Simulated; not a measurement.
## Li (Im-3m): ballistic conductance

Wanted: the ballistic conductance of Li (Im-3m) along low-index directions, as a figure of merit for narrow wires.

Calculated with an electronic-structure code; plane-wave DFT, PBE, PAW files; ballistic transport by layer matching (Landauer), zero bias.

## 1. The starting structure

Symmetry: Im-3m, No. 229, cubic system. Conventional cell: a = 3.510 Å, b = 3.510 Å, c = 3.510 Å, α = 90.00°, β = 90.00°, γ = 90.00°. Nearest to Li lie 8 Li at 3.04 Å.

## 2. The bulk crystal

A single point of the primitive cell comes first: the pressure and the density of states show where the cell and the Fermi level stand, and the states by energy give velocity sums over the whole Fermi surface.

File input.yaml:

```yaml
crystal:
  lattice:
    - [-1.755, 1.755, 1.755]
    - [1.755, -1.755, 1.755]
    - [1.755, 1.755, -1.755]
  atoms:
    - { symbol: Li, position: [0.0, 0.0, 0.0] }
hamiltonian:
  xc: pbe
scf:
  occupations: { method: methfessel_paxton, width: 0.05 }
kpoints:
  mp_grid: { grid: [16, 16, 16] }
output:
  states_by_energy: { minimum_broadening: 0.025 }
  dos: { projected: false, e_range: [-8, 6], de: 0.05 }
  forces: true
  stress: true
  write_potential: true
  write_density: true
  volumetric_format: npy
  elf: true
```

Launch:

```bash
> dft run input.yaml --threads 4 --pin off --max-ram 14336MiB --backend cpu --events-out ev --progress --plain --runs-dir out
```

Numbers of over 12 decimals in the logs are rounded to 6 here.

Log:

```text
Engine: dft, aarch64-unknown-linux-gnu
Pseudopotentials: kind: paw
Pseudopotential: Li, paw, valence charge 3, recommended cutoff 420 eV (normal), Li.paw
Functional definition: PBE
  parameter kappa = 0.804
  parameter beta = 0.066725
  exchange = pbe_x(kappa = kappa, mu = beta*pi^2/3)
  correlation = pbe_c(beta = beta)
Crystal: 1 atoms, lattice volume = 21.622 Å³
Basis set: ecut = 420 eV, 429 PW (Γ), exchange–correlation on 48×48×48 points (8 copies of the dense FFT grid, shifted against one another)
Bands: 6, of which v1, the nominal top of the filled ones, is band 2 counted from 1 (1 counted from 0)
Symmetry: 48 space group operations
Space group: Im-3m (ITA 229), of the structure as read, at distance tolerance 2.8e-5 Å
k-points: 145 of 4096
Non-local potential: Li, projectors of the file, l = 0: 3, l = 1: 2, l = 2: 1
PAW form: soft (Blöchl's): semilocal exchange-correlation on the pseudo side does not see the compensation charge
PAW one-centre angular grid: Li, 110 points (default); XC on 64 Gauss nodes
Initial density: superposition of atomic densities (neutral atoms: chi_scale 0, normalization atom), corrected by the library's trained network
Initial wavefunctions: pseudopotential atomic-orbital guess
Functional: x = pbe(κ = 0.804, μ = 0.219515), c = pbe(β = 0.066725)
SCF iter   1: F=—  HF=-204.682800 eV  |F-HF|=—  |Δ(HF+E_count)|=         —  Δρ=1.68e-4  dr2=4.68e-6  ethr=1.77e-3  ⟨swp⟩=4.2  Hψ=6835  notcnv=0
preconditioner: auto → none  [insulator: Δε(μ)=0.037 eV  Ē_g=10.248 eV  σ=0.050 eV  W_gap=0.55  n_scr=0 (ndim 8)  ℏωp=8.0 eV  f_vac=0.000  D(μ)=0.87/eV (n_scr^D=12)  ε∞_Penn≈1.6]
SCF iter   2: F=—  HF=-204.682800 eV  |F-HF|=—  |Δ(HF+E_count)|=   2.02e-7  S|Δr|=    0.00e0  Δρ=8.81e-5  dr2=1.25e-6  ethr=1.56e-7  ⟨swp⟩=2.3  Hψ=2247  notcnv=0
SCF iter   3: F=-204.682802 eV  HF=-204.682802 eV  |F-HF|=2.80e-9  |Δ(HF+E_count)|=   2.04e-6  S|Δr|=    0.00e0  Δρ=3.81e-6  dr2=1.47e-9  ethr=3.33e-9  ⟨swp⟩=5.2  Hψ=4267  notcnv=0
SCF 1 converged in 3 iterations: F = -204.682802 eV  dr2 = 1.47e-9
  greatest PAW one-centre occupation: 1.000 electrons in one spin orbital (limit 2), on the Li atom at site 0 (counted from 0), in its partial waves of l = 0
NSCF: frozen V_eff on 8 k-points
SCF converged after 3 iterations
Stability not checked: this state was not tested for a lower state beside it, because cold or Methfessel-Paxton smearing, or corrected tetrahedra, fill the levels in a way that the test cannot read (fill_not_monotonic; see scf.lower_state_search)
Free energy (F): -204.682802 eV
Harris-Foulkes:  -204.682802 eV  (|F-HF|=2.80e-9)
Internal energy: -204.682644 eV  (E = F + TS)
E sigma→0 (E₀):  -204.682762 eV
Entropy (-TS):   -0.000158 eV (-0.158 meV/atom)
Fermi energy:    0.812997 eV
--- Per-component energies (eV) ---
  E_band       = -92.114420
  E_kinetic    = 20.982497
  E_local      = -134.116443  (includes V_loc(G=0)·N_el)
  E_nonlocal   = -33.271278
  E_hartree    = 39.874776
  E_xc         = -9.965027
  E_vxc        = -12.824052  (∫ρ·V_xc dr)
  E_paw        = -21.002983  (= ΣΔE_a)
  E_vpaw       = -12.634986  (= ΣTr[D̂ρ^β])
  E_aug_tail   = 0.000009  (compensation charges beyond the density's cutoff)
  E_ewald      = -67.184194
  E_smearing   = -0.000158  (= −TS)
  E_closure    = -0.000000  (closes the sum)
  Σ components = -204.682802   (vs F -204.682802, Δ=0.00e0)
--- Forces (eV/Å), atoms counted from 1 ---
  atom   1  Li     0.00000000     0.00000000     0.00000000
  max |Σ_I F_I| component: 1.95e-32 eV/Å
--- Stress (GPa, compression-positive) ---
       -0.808651       0.000000      -0.000000
       -0.000000      -0.808651      -0.000000
        0.000000       0.000000      -0.808651
  P = ⅓ Tr σ = -0.8087 GPa (-8.087 kbar)
--- Band table (eV; the first three rows and the last of 145) ---
  k-point 0: bands = ["-45.8035", "-2.6652", "14.7664", "14.7664", "14.7664", "19.4035"]
  k-point 1: bands = ["-45.8029", "-2.5929", "14.2898", "14.4109", "14.6451", "18.2996"]
  k-point 2: bands = ["-45.8013", "-2.3757", "12.9000", "13.6492", "14.3006", "17.3012"]
  k-point 144: bands = ["-45.7782", "6.1166", "6.1166", "6.1166", "8.3165", "8.3165"]
```

It took 7.2 s on 4 threads of Arm Neoverse V1, shared host; peak memory 0.51 GiB; 27 s of CPU time.

This step gave:

- free energy: -204.6828 eV
- Fermi energy: 0.8130 eV
- pressure: -0.8087 GPa

The density of states has structure finer than the step of the table below, so its rows give means over 0.5 eV, whole bins alone (the curve runs from -8 to 6 eV). Peaks (eV: height): 0.25: 0.647, 3.25: 0.974.

Cut short of the highest computed levels, where the bands run out. Density of states against energy, zero at the Fermi level; means over each step:

energy (eV), density of states (states/eV a cell) and a bar:
```
     -4.0      0.000 
     -3.5      0.028 #
     -3.0      0.147 ######
     -2.5      0.216 #########
     -2.0      0.268 ###########
     -1.5      0.313 #############
     -1.0      0.358 ###############
     -0.5      0.408 #################
      0.0      0.498 ####################
      0.5      0.574 ########################
      1.0      0.450 ##################
      1.5      0.334 ##############
      2.0      0.202 ########
      2.5      0.106 ####
      3.0      0.347 ##############
      3.5      0.732 ##############################
      4.0      0.536 ######################
      4.5      0.456 ###################
      5.0      0.419 #################
      5.5      0.477 ####################
```

ELF in the ac plane of the conventional cell at fractional y = 0.000, with atoms of Li within 0.2 Å of it. It is the smooth field of the valence electrons, not physical close to the nuclei.

Ten even steps from '0' (0.34 × 1e-1) to '9' (9.89 × 1e-1), each cell a mean:
```
98201456530059
64002466541015
00013566652000
00135666654210
33456666665543
55566666666655
66666666666666
56666666666665
44556666666544
11245666665321
00024566653100
31002566541002
97101466530048
99301456530069
```
Columns run along a (3.5 Å), rows up along c (3.5 Å), edges of the conventional cell, whose origin can differ from the input's. Atoms in or near the plane, at fractional coordinates: Li at (0.00, 0.00).

Electrostatic potential energy in the ac plane of the conventional cell at fractional y = 0.000, with atoms of Li within 0.2 Å of it. With pseudopotentials it is smooth inside the atoms' cores, unlike the true potential.

Ten even steps from '0' (-29 eV) to '9' (4 eV), each cell a mean:
```
00479999998620
13689999998752
67889999999876
88999999999988
99999999999999
99999999999999
99999999999999
99999999999999
99999999999999
89999999999999
77899999999887
34789999999864
01479999998730
00378999998610
```
Columns run along a (3.5 Å; values clipped at the 3rd and 97th percentile), rows up along c (3.5 Å), edges of the conventional cell, whose origin can differ from the input's. Atoms in or near the plane, at fractional coordinates: Li at (0.00, 0.00).

Valence density in the ac plane of the conventional cell at fractional y = 0.000, with atoms of Li within 0.2 Å of it. It is the smooth field of the valence electrons, not physical close to the nuclei.

Values in e/Å³, 14 rows by 14 columns, each cell a mean:
```
6.0 3.2 0.5 0.1 0.0 0.0 0.0 0.1 0.0 0.0 0.1 0.1 1.2 4.3
1.8 0.9 0.1 0.1 0.0 0.0 0.1 0.1 0.0 0.0 0.0 0.1 0.3 1.2
0.1 0.1 0.1 0.0 0.0 0.0 0.1 0.1 0.1 0.0 0.0 0.1 0.1 0.1
0.1 0.1 0.0 0.0 0.0 0.1 0.1 0.1 0.1 0.1 0.0 0.0 0.0 0.1
0.0 0.0 0.0 0.0 0.1 0.1 0.1 0.1 0.1 0.1 0.1 0.0 0.0 0.0
0.0 0.0 0.1 0.1 0.1 0.1 0.1 0.1 0.1 0.1 0.1 0.1 0.0 0.0
0.1 0.1 0.1 0.1 0.1 0.1 0.1 0.1 0.1 0.1 0.1 0.1 0.1 0.1
0.0 0.0 0.1 0.1 0.1 0.1 0.1 0.1 0.1 0.1 0.1 0.1 0.1 0.0
0.0 0.0 0.0 0.1 0.1 0.1 0.1 0.1 0.1 0.1 0.1 0.0 0.0 0.0
0.0 0.0 0.0 0.0 0.1 0.1 0.1 0.1 0.1 0.1 0.0 0.0 0.0 0.0
0.1 0.1 0.1 0.0 0.0 0.1 0.1 0.1 0.1 0.0 0.0 0.0 0.1 0.1
0.7 0.4 0.1 0.1 0.0 0.0 0.1 0.1 0.1 0.0 0.0 0.1 0.1 0.5
4.5 2.4 0.4 0.1 0.0 0.0 0.0 0.1 0.0 0.0 0.1 0.1 0.9 3.2
8.2 4.5 0.7 0.1 0.0 0.0 0.0 0.1 0.0 0.0 0.1 0.1 1.8 6.0
```
Columns run along a (3.5 Å), rows up along c (3.5 Å), edges of the conventional cell, whose origin can differ from the input's. Atoms in or near the plane, at fractional coordinates: Li at (0.00, 0.00).

The pressure of -0.81 GPa shows that this functional would shrink the cell, by an amount that the stiffness sets; the lattice is kept as given.

## 3. Current along the normal of (100)

The cell is set up so that its first two vectors span the (100) plane. A perfect crystal passes every channel, so the count of right-moving states at the Fermi level is the result. The mesh across the current, 24×24, is finer than the density's, because channels open and close sharply across the zone. Energies from -0.27 to 0.27 eV in steps of 0.036 eV cover the slope of the Fermi function at 300 K, so the program can form a conductance.

System of this step: Li. Symmetry: Im-3m, No. 229, cubic system. Conventional cell: a = 3.510 Å, b = 3.510 Å, c = 3.510 Å, α = 90.00°, β = 90.00°, γ = 90.00°. Nearest to Li lie 8 Li at 3.04 Å. built on the (1 0 0) plane.

File input.yaml:

```yaml
crystal:
  lattice:
    - [3.51, 0.0, 0.0]
    - [0.0, 3.51, 0.0]
    - [0.0, 0.0, 3.51]
  atoms:
    - { symbol: Li, position: [0.0, 0.0, 0.0] }
    - { symbol: Li, position: [0.5, 0.5, 0.5] }
hamiltonian:
  xc: pbe
scf:
  occupations: { method: methfessel_paxton, width: 0.05 }
kpoints:
  mp_grid: { grid: [11, 11, 11] }
output:
  transmission:
    leads: [[0, 0]]
    kmesh: [24, 24]
    e_range: [-0.27, 0.27]
    de: 0.036
```

Log:

```text
[...]
Crystal: 2 atoms, lattice volume = 43.244 Å³
Basis set: ecut = 420 eV, 847 PW (Γ)
Bands: 7, of which v1, the nominal top of the filled ones, is band 3 counted from 1 (2 counted from 0)
Symmetry: 96 space group operations
[...]
k-points: 56 of 1331
[...]
SCF iter   1: F=—  HF=-409.370241 eV  |F-HF|=—  |Δ(HF+E_count)|=         —  Δρ=1.65e-4  dr2=9.05e-6  ethr=1.77e-3  ⟨swp⟩=4.1  Hψ=2700  notcnv=0
[...]
SCF iter   3: F=-409.370230 eV  HF=-409.370230 eV  |F-HF|=3.33e-8  |Δ(HF+E_count)|=   4.22e-6  S|Δr|=    0.00e0  Δρ=6.68e-6  dr2=1.14e-8  ethr=1.67e-9  ⟨swp⟩=1.9  Hψ=1432  notcnv=0
SCF 1 converged in 3 iterations: F = -409.370230 eV  dr2 = 1.14e-8
[...]
transmission: 50 of 455 steps passed
transmission: 95 of 455 steps passed
[...]
transmission: 455 of 455 steps passed
SCF converged after 3 iterations
[...]
Free energy (F): -409.370230 eV
[...]
Internal energy: -409.370036 eV  (E = F + TS)
E sigma→0 (E₀):  -409.370182 eV
Entropy (-TS):   -0.000194 eV (-0.097 meV/atom)
Fermi energy:    0.792801 eV
[...]
--- Band table (eV; the first three rows and the last of 56) ---
[...]
--- Transmission ---
  basis      : 109 plane waves across, 5 finite elements along
  points     : 91, standing for a mesh of 24 x 24
  filling    : by the input's occupations and mesh, since the crystals that have channels conduct as metals do. If one of these is a semiconductor, that mesh has misplaced its level
  energies   : 16 from -0.270000 to 0.270000 eV about the Fermi level, 0.036000 eV apart; the leads are filled to 0.000000 eV, and channels, transmission and decay are at 0.018000 eV
  crystal 0  : Li2, at the sites [0, 0], period 3.5100 Å: whole cells are its period
    offset         : up to 0.0000 Å between an atom of the period and one for which it stands
    filled         : 38.2 meV under the level at which it is neutral
    channels       : 1.210069e0 a spin
    conductance    : 7.5583e14 S/m² at 300 K; may be off by some 0.0 % by where its bands' edges are placed, 3.0 % from the k-mesh, 0.8 % from the distance to neutral
    slowest decay  : 0.1365 /Å at (0.4583, 0.4583)
```

Wall time 34 s (4 threads); peak memory 0.39 GiB; 2 min of CPU time.

This step gave:

```yaml
free_energy: -409.3702 eV
fermi_energy: 0.7928 eV
cell_area: 12.32 Å²
ballistic_conductance_of_the_lead: 7.56e14 S/m²
estimated_errors_of_the_lead_s_conductance: 0, 3, 0.8 % (band edges, k-mesh, distance from neutral)
lead_conductance_per_cell: 1.202 G₀
```

Per spin. The open channels, zone mean, lead by energy, zero at the Fermi level:

```csv
energy (eV),"open channels, zone mean, lead"
-0.270,1.08
-0.234,1.09
-0.198,1.11
-0.162,1.14
-0.126,1.14
-0.090,1.17
-0.054,1.17
-0.018,1.21
0.018,1.21
0.054,1.21
0.090,1.22
0.126,1.26
0.162,1.26
0.198,1.26
0.234,1.27
0.270,1.32
```

Open channels over k1 and k2. At -0.0180 eV from the Fermi level (the log's summary may quote the solved energy on the other side of it).

Ten even steps from '_' (0.00) to '@' (2.00):
```
____++++++@@@@@@@@@@@@@@@@@@@@@@@@@@@@@@++++++__
__++++++++++++++@@@@@@@@@@@@@@@@@@++++++++++++++
@@++++++++++++++++++++++++++++++++++++++++++++++
@@++++++++++++++++++++++++++++++++++++++++++++++
@@@@++++++++++++++++++++++++++++++++++++++++++@@
@@@@++++++++++++++++++++++++++++++++++++++++++@@
@@@@++++++++++++++++++++++++++++++++++++++++++@@
@@@@@@++++++++++++++++++++++++++++++++++++++@@@@
@@@@@@++++++++++++++++++++++++++++++++++++++@@@@
@@@@@@++++++++++++++++++++++++++++++++++++++@@@@
@@@@@@++++++++++++++++++++++++++++++++++++++@@@@
@@@@@@++++++++++++++++++++++++++++++++++++++@@@@
@@@@@@++++++++++++++++++++++++++++++++++++++@@@@
@@@@@@++++++++++++++++++++++++++++++++++++++@@@@
@@@@@@++++++++++++++++++++++++++++++++++++++@@@@
@@@@@@++++++++++++++++++++++++++++++++++++++@@@@
@@@@++++++++++++++++++++++++++++++++++++++++++@@
@@@@++++++++++++++++++++++++++++++++++++++++++@@
@@@@++++++++++++++++++++++++++++++++++++++++++@@
@@++++++++++++++++++++++++++++++++++++++++++++++
@@++++++++++++++++++++++++++++++++++++++++++++++
__++++++++++++++@@@@@@@@@@@@@@@@@@++++++++++++++
____++++++@@@@@@@@@@@@@@@@@@@@@@@@@@@@@@++++++__
______@@@@@@@@@@@@@@@@@@@@@@@@@@@@@@@@@@@@@@____
```
Columns: k1 (b1) from -0.5 to 0.458; rows upwards: k2 (b2) from -0.5 to 0.458.

K parallel (0, 0); listed up to 1.5 Å⁻¹. The Im kz of the slowest decaying states by energy, zero at the Fermi level:

```csv
energy (eV),decay 1 (Å⁻¹),decay 2 (Å⁻¹)
-0.270,1.23,1.43
-0.234,1.22,1.43
-0.198,1.22,1.42
-0.162,1.22,1.42
-0.126,1.21,1.42
-0.090,1.21,1.41
-0.054,1.20,1.41
-0.018,1.20,1.41
0.018,1.20,1.40
0.054,1.19,1.40
0.090,1.19,1.40
0.126,1.18,1.39
0.162,1.18,1.39
0.198,1.18,1.39
0.234,1.17,1.38
0.270,1.17,1.38
```

The program's largest error estimate for it is 3 %, from the k-mesh.

By hand: G/A = G0 N/A = 7.748×10⁻⁵ S × 1.202 / 12.32×10⁻²⁰ m² = 0.756×10¹⁵ S/m², with N the thermal mean of the channels per spin.

[end of part 1 of 3]

[Logs are printed without paths, hosts, clocks, repeated set-up lines and the standing remarks that a program may print on its own settings, such as how far it seeks lower states.]

[Hosts, paths, dates, database ids (printed as entryN), source tags and the programs' standing remarks are cut or masked in the printed files.]
